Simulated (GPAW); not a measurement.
# Li K-edge XANES of LiFeN (P-6m2)

What does one-electron theory with a core hole give for the Li K edge of LiFeN (P-6m2)?

Main program and level: GPAW 26.7.0; X-ray absorption from dipole matrix elements to empty bands, plane-wave PAW LDA.

## Step 1: Set-up

It takes space group P-6m2 (No. 187, hexagonal). Conventional cell: a = 3.101 Å, b = 3.101 Å, c = 4.145 Å, α = 90.00°, β = 90.00°, γ = 120.00°. Fe has 3 N at 1.79 Å nearest. Nearest to N lie 3 Fe at 1.79 Å and 2 Li at 2.07 Å. Li has 2 N at 2.07 Å nearest. Farther neighbours and most contacts between anions are not listed.

Structure file:

```
Fe N Li
1.0
     1.55030    2.68520    0.00000
    -1.55030    2.68520    4.14534
     3.10060    0.00000    4.14534
Fe N Li
2 2 2
Direct
  0.25000 0.41667 0.08333
  0.75000 0.91667 0.58333
  0.75000 0.25000 0.25000
  0.25000 0.75000 0.75000
  0.00000 0.00000 0.00000
  0.50000 0.50000 0.50000
```

## Step 2: Ground state of the crystal

A plain self-consistent run shows whether there is a gap and which moments survive; both decide the set-up of the core-hole run.

scf.py reads:

```python
import numpy as np
from ase import Atoms
from ase.parallel import parprint, paropen
from gpaw import GPAW, PW, FermiDirac, Mixer, MixerDif, setup_paths
from gpaw.test import gen
setup_paths.insert(0, '.')
gen('Li', name='nch1s', xcname='LDA', corehole=(1, 0, 0), write_xml=True)
from gpaw.mpi import world
world.barrier()

atoms = Atoms('Fe2N2Li2',
    cell=[[1.55030017, 2.68519867, 0],
     [-1.55030017, 2.68519867, 4.145339],
     [3.10060035, 0, 4.145339]],
    scaled_positions=[[0.25, 0.41666667, 0.08333333],
     [0.75, 0.91666667, 0.58333333],
     [0.75, 0.25, 0.25],
     [0.25, 0.75, 0.75],
     [0, 0, 0],
     [0.5, 0.5, 0.5]],
    magmoms=[4.0, -4.0, 0.0, 0.0, 0.0, 0.0],
    pbc=True)
atoms.calc = calc = GPAW(legacy_gpaw=True, mode=PW(500, force_complex_dtype=True), xc='LDA', setups={4: 'nch1s'},
    kpts={'size': (5, 5, 5), 'gamma': True}, occupations=FermiDirac(0.05),
    charge=0, mixer=MixerDif(0.05, 8, 50), maxiter=150,
    convergence={'density': 0.0001, 'eigenstates': 1e-6}, txt='scf.txt')
energy = atoms.get_potential_energy() + calc.get_reference_energy()
ef = calc.get_fermi_level()
out = dict(energy=energy, fermi=ef, forces=atoms.get_forces().tolist(), magmoms=atoms.get_magnetic_moments().tolist())
parprint(f'all-electron energy {energy:.4f} eV, Fermi level {ef:.4f} eV')
ev = np.array([[calc.get_eigenvalues(k, s) for k in range(len(calc.get_ibz_k_points()))] for s in range(calc.get_number_of_spins())])
out['homo'], out['lumo'], out['counts'] = ev[ev < ef].max(), ev[ev > ef].min(), sorted(set((ev < ef).sum((0, 2)).tolist()))
out['filled'] = (ev[:, 0] < ef).sum(1).tolist()
import json
with paropen('out.json', 'w') as f:
    json.dump(out, f)
```

On the command line:

```sh
$ OMP_NUM_THREADS=1 mpirun -n 4 gpaw python scf.py
```

Numbers of over 12 decimals in the logs are rounded to 6 here.

What it wrote:

```text
Input parameters:
  convergence: {density: 0.0001,
                eigenstates: 1e-06}
  kpts: {gamma: True,
         size: (5, 5, 5)}
  maxiter: 150
  mixer: {backend: pulay,
          beta: 0.05,
          method: difference,
          nmaxold: 8,
          weight: 50}
  mode: {ecut: 500.0,
         force_complex_dtype: True,
         name: pw}
  occupations: {fixmagmom: False,
                name: fermi-dirac,
                width: 0.05}
  setups: {4: nch1s}

Initialize ...

[... PAW data sets ...]

Reference energy: -72456.845229  # eV

Spin-polarized calculation.
Initial magnetic moment: 0.000000

[... convergence settings ...]
Symmetries present (total): 1
  [... symmetry matrices ...]

125 k-points: 5 x 5 x 5 Monkhorst-Pack grid
63 k-points in the irreducible part of the Brillouin zone
       k-points in crystal coordinates                weights
   0:     0.00000000    0.00000000    0.00000000          1/125
   1:     0.00000000    0.00000000    0.20000000          2/125
   2:     0.00000000    0.00000000    0.40000000          2/125
   3:     0.00000000    0.20000000   -0.40000000          2/125
   4:     0.00000000    0.20000000   -0.20000000          2/125
   5:     0.00000000    0.20000000    0.00000000          2/125
   6:     0.00000000    0.20000000    0.20000000          2/125
   7:     0.00000000    0.20000000    0.40000000          2/125
   8:     0.00000000    0.40000000   -0.40000000          2/125
   9:     0.00000000    0.40000000   -0.20000000          2/125
          ...
  62:     0.40000000    0.40000000    0.40000000          2/125

Wave functions: Plane wave expansion
  Cutoff energy: 500.000 eV
  Number of coefficients (min, max): 1732, 1771
  Pulay-stress correction: 0.000000 eV/Ang^3 (de/decut=0.000000)
  Using FFTW library
  Wavefunction extrapolation:
    Improved wavefunction reuse through dual PAW basis

Occupation numbers: Fermi-Dirac:
  width: 0.0500  # eV

Eigensolver
   Davidson(niter=2)

Densities:
  Coarse grid: 16*27*27 grid
  Fine grid: 32*54*54 grid
  Total Charge: 0.000000

Density mixing:
  Method: difference
  Backend: pulay
  Linear mixing parameter: 0.05
  old densities: 8
  Width of damping distribution: 1.1
  Damping of long wavelength oscillations: 50

[... Hamiltonian set-up ...]
Number of atoms: 6
Number of atomic orbitals: 34
Number of bands in calculation: 21
Number of valence electrons: 28
Bands to converge: occupied

... initialized

Initializing position-dependent things.

Density initialized from atomic densities
Creating initial wave functions:
  21 bands from LCAO basis set

              Fe
             N

             Li

             N
        Fe

       Li

Atomic positions and initial magnetic moments

Positions:
   0 Fe    -0.000000    1.790132    2.072669    ( 0.0000,  0.0000,  4.0000)
   1 Fe     1.550300    4.475331    6.218008    ( 0.0000,  0.0000, -4.0000)
   2 N      1.550300    2.685199    2.072669    ( 0.0000,  0.0000,  0.0000)
   3 N      1.550300    2.685199    6.218008    ( 0.0000,  0.0000,  0.0000)
   4 Li     0.000000    0.000000    0.000000    ( 0.0000,  0.0000,  0.0000)
   5 Li     1.550300    2.685199    4.145339    ( 0.0000,  0.0000,  0.0000)

Unit cell:
           periodic     x           y           z      points  spacing
  1. axis:    yes    1.550300    2.685199    0.000000    16     0.1815
  2. axis:    yes   -1.550300    2.685199    4.145339    27     0.1669
  3. axis:    yes    3.100600    0.000000    4.145339    27     0.1669

  Lengths:   3.100600   5.176636   5.176636
  Angles:   62.492192  72.573612  72.573612

Effective grid spacing dv^(1/3) = 0.1809

iter:   1   -44.044902                   +0.0000
iter:   2   -43.588808   -0.55  -0.89    +0.0000
iter:   3   -42.795785   -0.74  -0.96    +0.0000
iter:   4   -42.673672   -1.75  -1.22    +0.0000
iter:   5   -42.748860   -1.20  -1.23    +0.0000
iter:   6   -43.018207   -1.35  -1.42    -0.0000
iter:   7   -43.047285   -1.25  -1.57    +0.0000
iter:   8   -42.987962   -1.79  -1.81    -0.0000
iter:   9   -42.996806   -2.33  -2.16    +0.0000
iter:  10   -43.017494   -2.60  -2.08    +0.0000
iter:  11   -42.985839   -2.44  -1.96    -0.0000
iter:  12   -42.986041   -3.22  -2.37    -0.0000
iter:  13   -42.984173c  -3.30  -2.46    -0.0000
iter:  14   -42.982491c  -3.28  -2.62    +0.0000
iter:  15   -42.982542c  -4.02  -3.17    +0.0000
iter:  16   -42.982522c  -3.91  -3.26    +0.0000
iter:  17   -42.982450c  -4.59  -3.32    -0.0000
iter:  18   -42.982387c  -4.86  -3.56    -0.0000
iter:  19   -42.982378c  -5.18  -3.91    +0.0000
iter:  20   -42.982362c  -5.44  -3.90    -0.0000
iter:  21   -42.982354c  -5.58  -4.01c   -0.0000
iter:  22   -42.982326c  -5.77  -4.18c   +0.0000
iter:  23   -42.982334c  -6.02c -4.25c   +0.0000

Converged after 23 iterations.

Dipole moment: (-5.243794, 3.027507, 0.000000) |e|*Ang

Total magnetic moment: (0.000000, 0.000000, 0.000000)
Local magnetic moments:
   0 Fe ( 0.000000,  0.000000,  0.727316)
   1 Fe ( 0.000000,  0.000000, -0.727316)
   2 N  ( 0.000000,  0.000000, -0.012372)
   3 N  ( 0.000000,  0.000000,  0.012372)
   4 Li ( 0.000000,  0.000000,  0.000000)
   5 Li ( 0.000000,  0.000000,  0.000000)

Energy contributions relative to reference atoms: (reference = -72456.845229)

Kinetic:        +24.603454
Potential:      -23.656343
External:        +0.000000
XC:             -44.051260
Entropy (-ST):   -0.031411
Local:           +0.137521
SIC:             +0.000000
--------------------------
Free energy:    -42.998040
Extrapolated:   -42.982334

Spin contamination: 0.812969 electrons
Showing only first 2 kpts
                      Up                     Down
 Kpt  Band  Eigenvalues  Occupancy  Eigenvalues  Occupancy
  0    12      4.55119    1.00000      4.55119    1.00000
  0    13      4.88486    0.99659      4.88486    0.99659
  0    14      4.92741    0.99205      4.92741    0.99205
  0    15      5.47186    0.00232      5.47186    0.00232

  1    12      4.54181    1.00000      4.54200    1.00000
  1    13      4.72410    0.99986      4.72394    0.99986
  1    14      5.32255    0.04411      5.32248    0.04417
  1    15      5.84776    0.00000      5.84773    0.00000

Fermi level: 5.16875

No gap
No difference between direct/indirect transitions

Forces in eV/Ang:
  0 Fe   -0.00365    0.00210   -0.00503
  1 Fe   -0.00364    0.00210    0.00503
  2 N     0.00832   -0.00479   -0.04194
  3 N     0.00833   -0.00480    0.04194
  4 Li   -0.00217    0.00125   -0.00000
  5 Li   -0.00166    0.00096   -0.00000
Scalar-relativistic atomic LDA calculation for Li (Lithium, Z=3)
Core hole in 1s state (1s occupation: 2.0)
300 radial gridpoints.
|------------------------------------------------|
|------------------------------------------------|
[... the atom generator's iteration count ...]

Energy contributions:
-------------------------
Kinetic:       +7.239206
XC:            -1.652020
Potential:    -12.922674
-------------------------
Total:         -7.335488

state      eigenvalue         ekin         rmax
-----------------------------------------------
1s^2.0 :    -1.878344     3.502985        0.365
2s^1.0 :    -0.105610     0.233235        3.124
2p^0.0 :    -0.041382     0.137004        3.898
-----------------------------------------------
(units: Bohr and Hartree)

Generating PAW setup
Kinetic energy of the core from tauc = 7.006868
Cutoffs:
rc(s)=2.000
rc(p)=2.000
rc(d)=2.000
rc(vbar)=1.800
rc(comp)=2.000
rc(nct)=2.000

Kinetic energy of the core states: 7.005971
Charge: 0.0
Core electrons: 2.0
Valence electrons: 1.0
Pseudo-core charge: 0.168869
Shape function alpha=2.500
Pseudo-electron charge 1.164086
state    eigenvalue         norm
--------------------------------
2s(1) :    -0.105610     0.995217
*s    :     0.894390
2p(0) :    -0.041382     0.995581
*p    :     0.958618
*d    :     0.000000
--------------------------------

Diagonalizing with gridspacing h=0.050

state   all-electron     PAW
-------------------------------
2s:      -0.105610    -0.105589
2p:      -0.041382    -0.041286
*d:                    0.026692
*f:                    0.061621
-------------------------------
all-electron energy -72499.8276 eV, Fermi level 5.1688 eV
```

Elapsed: 33 s, on 4 MPI ranks of Intel Xeon Platinum 8488C (Sapphire Rapids), shared host; peak memory 0.25 GiB.

The mesh shows no gap, so the system is treated as a metal and the core electron is put at the Fermi level (neutral cell).

Site moments (μB): 0.73, -0.73, -0.01, 0.01, 0.00, 0.00.

## Step 3: Supercell without a hole, the energy reference

The photon energy needs a difference of total energies, so the cell and mesh of the coming hole run are first run without a hole.

Changes to scf.py since step 2:

```diff
@@ -10,16 +10,28 @@
 
-atoms = Atoms('Fe2N2Li2',
-    cell=[[1.55030017, 2.68519867, 0],
-     [-1.55030017, 2.68519867, 4.145339],
-     [3.10060035, 0, 4.145339]],
-    scaled_positions=[[0.25, 0.41666667, 0.08333333],
-     [0.75, 0.91666667, 0.58333333],
-     [0.75, 0.25, 0.25],
-     [0.25, 0.75, 0.75],
+atoms = Atoms('Fe6N6Li6',
+    cell=[[4.65090052, -2.68519867, 0],
+     [0, 5.37039733, 4.145339],
+     [-0, -5.37039733, 4.145339]],
+    scaled_positions=[[0, 0.41666667, 0.08333333],
+     [0.66666667, 0.08333333, 0.41666667],
+     [0.33333333, 0.75, 0.75],
+     [0.33333333, 0.25, 0.25],
+     [0, 0.91666667, 0.58333333],
+     [0.66666667, 0.58333333, 0.91666667],
+     [0.33333333, 0.58333333, 0.91666667],
+     [0, 0.25, 0.25],
+     [0.66666667, 0.91666667, 0.58333333],
+     [0.33333333, 0.08333333, 0.41666667],
+     [0, 0.75, 0.75],
+     [0.66666667, 0.41666667, 0.08333333],
      [0, 0, 0],
-     [0.5, 0.5, 0.5]],
-    magmoms=[4.0, -4.0, 0.0, 0.0, 0.0, 0.0],
+     [0.66666667, 0.66666667, 0.33333333],
+     [0.33333333, 0.33333333, 0.66666667],
+     [0.33333333, 0.83333333, 0.16666667],
+     [0, 0.5, 0.5],
+     [0.66666667, 0.16666667, 0.83333333]],
+    magmoms=[4.0, 4.0, 4.0, -4.0, -4.0, -4.0, 0.0, 0.0, 0.0, 0.0, 0.0, 0.0, 0.0, 0.0, 0.0, 0.0, 0.0, 0.0],
     pbc=True)
-atoms.calc = calc = GPAW(legacy_gpaw=True, mode=PW(500, force_complex_dtype=True), xc='LDA', setups={4: 'nch1s'},
-    kpts={'size': (5, 5, 5), 'gamma': True}, occupations=FermiDirac(0.05),
+atoms.calc = calc = GPAW(legacy_gpaw=True, mode=PW(500, force_complex_dtype=True), xc='LDA', setups={12: 'nch1s'},
+    kpts={'size': (4, 4, 4), 'gamma': True}, occupations=FermiDirac(0.1),
     charge=0, mixer=MixerDif(0.05, 8, 50), maxiter=150,
```

What it wrote:

```text
Input parameters:
  convergence: {density: 0.0001,
                eigenstates: 1e-06}
  kpts: {gamma: True,
         size: (4, 4, 4)}
  maxiter: 150
  mixer: {backend: pulay,
          beta: 0.05,
          method: difference,
          nmaxold: 8,
          weight: 50}
  mode: {ecut: 500.0,
         force_complex_dtype: True,
         name: pw}
  occupations: {fixmagmom: False,
                name: fermi-dirac,
[...]
2s(1) :    -0.105610     0.995217
*s    :     0.894390
2p(0) :    -0.041382     0.995581
*p    :     0.958618
*d    :     0.000000
--------------------------------

Diagonalizing with gridspacing h=0.050

state   all-electron     PAW
-------------------------------
2s:      -0.105610    -0.105589
2p:      -0.041382    -0.041286
*d:                    0.026692
*f:                    0.061621
-------------------------------
all-electron energy -217499.4752 eV, Fermi level 5.1535 eV
[key lines of the parts left out:]
Converged after 65 iterations.
Dipole moment: (-0.000622, 0.000348, 0.000002) |e|*Ang
Free energy:   -129.155248
Fermi level: 5.15354
```

Wall time 6.5 min (4 MPI ranks); peak memory 0.54 GiB; 26 min of CPU time.

Reference energy: -217499.475 eV with the cores included.

(Part 1 of 2 ends here.)

[Banner, clock and machine lines of the logs are left out without a mark of their own.]

[Logs are printed without paths, hosts, clocks, repeated set-up lines and the standing remarks that a program may print on its own settings, such as how far it seeks lower states.]

[Hosts, paths, dates, database ids (printed as entryN), source tags and the programs' standing remarks are cut or masked in the printed files.]

[Lists of maxima count a maximum above −3 eV only where it reaches 4 % of the highest in the window and stands out from its surroundings by 2 % of it (1.5 % where it reaches 55 %); shoulders and weaker maxima are passed over, and of the rest the first, up to two pre-edge ones and the few strongest are named.]
